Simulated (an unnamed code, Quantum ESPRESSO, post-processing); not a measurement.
Records of electronic-structure calculations.

## vacuum gap of 5.0 Å between two Pd(100) faces: ballistic transmission

The cell holds 16 atoms: 16 Pd. Its edges and angles: a = 2.786 Å, b = 2.786 Å, c = 34.550 Å, α = 90.0°, β = 90.0°, γ = 90.0°. It derives from Pd. Regions: left lead, 8 atoms (8 Pd); right lead, 8 atoms (8 Pd). The structure is stacked along c, and the current runs across the ab planes.

- method: plane-wave DFT, PBE, GBRV ultrasoft pseudopotentials (and 2 further levels or steps)
- program: Quantum ESPRESSO 7.5, the unnamed code and post-processing
- settings of one run: cutoff 40 Ry, smearing, Marzari-Vanderbilt smearing, smearing width 0.01 Ry, SCF threshold 1.00e-7 Ry, gbrv-pbe-1.5 potentials, 9×9×1 k-mesh, mpi ranks 4, pools 4, omp threads 1
- notes: The program’s warnings: large negative density. The geometry is as built, not relaxed, and the leads are short.
- conductance by pwcond, in doubt: 0.0543 G₀
- conductance by the unnamed code: 0.0565 G₀

pwcond (PBE, GBRV ultrasoft) gives 0.0543 G₀ and the unnamed code (PAW) 0.0565 G₀ a cell at the Fermi level; the pwcond value is in doubt, since it shows channel counts that the second code doesn't bear out, a failure of the reduced basis or of the integration along z. No independent third code was run.

## Ballistic transmission: 1 layers of graphene between Cu(111) leads, 2.3 Å off each face

The cell holds 15 atoms: 13 Cu and 2 C. Its edges and angles: a = 2.574 Å, b = 2.574 Å, c = 29.819 Å, α = 90.0°, β = 90.0°, γ = 60.0°. It derives from C. Regions: left lead, 6 atoms (6 Cu); channel, 3 atoms (2 C and 1 Cu); right lead, 6 atoms (6 Cu). The structure is stacked along c, and the current runs across the ab planes.

- method: plane-wave DFT, PBE, GBRV ultrasoft pseudopotentials (and 3 further levels or steps)
- program: Quantum ESPRESSO 7.5, the unnamed code and post-processing
- settings of one run: cutoff 40 Ry, smearing, Marzari-Vanderbilt smearing, smearing width 0.01 Ry, SCF threshold 1.00e-7 Ry, gbrv-pbe-1.5 potentials, 11×11×1 k-mesh, mpi ranks 4, pools 4, omp threads 1, 1 layers
- notes: The mean rests on 10 distinct points, the heaviest weighing 0.19, and the mesh was not tested, so even the second digit is unsure. The geometry is as built, not relaxed, and the leads are short.
- conductance from T at the Fermi level, a cell (G₀ = 2e²/h): 0.338 G₀
- conductance per area: 456 S/μm²
- lead channels per spin: 0.89
- the same conductance by the unnamed code: 0.380 G₀

The junction conducts 0.338 G₀ a cell at the Fermi level (PBE, GBRV ultrasoft). At the Fermi level the junction passes 38 % of what the leads offer.

Measured cost of this study's runs, whether or not they are used above (PBE), on shared hosts:

| program | run | formula | atoms | k-mesh | cutoff | hardware | wall time |
| --- | --- | --- | --- | --- | --- | --- | --- |
| unnamed code | SCF and transmission | Cu13C2 | 15 | 11×11×1 | 420 eV | 4 threads of Arm Neoverse V1 | 25 s |
| unnamed code | SCF and transmission | Pd | 16 | 9×9×1 | 420 eV | 4 threads of Arm Neoverse V1 | 24 s |

Each time is that of one step. Some steps read the files of earlier runs, which need not all be listed here.

[Hosts, paths, dates, database ids (printed as entryN), source tags and the programs' standing remarks are cut or masked in the printed files.]

[Maps of the electrostatic potential energy from the unnamed code leave out the sawtooth potential of an applied field or a dipole correction, so their vacuum need not be flat; planar profiles and work functions include it.]
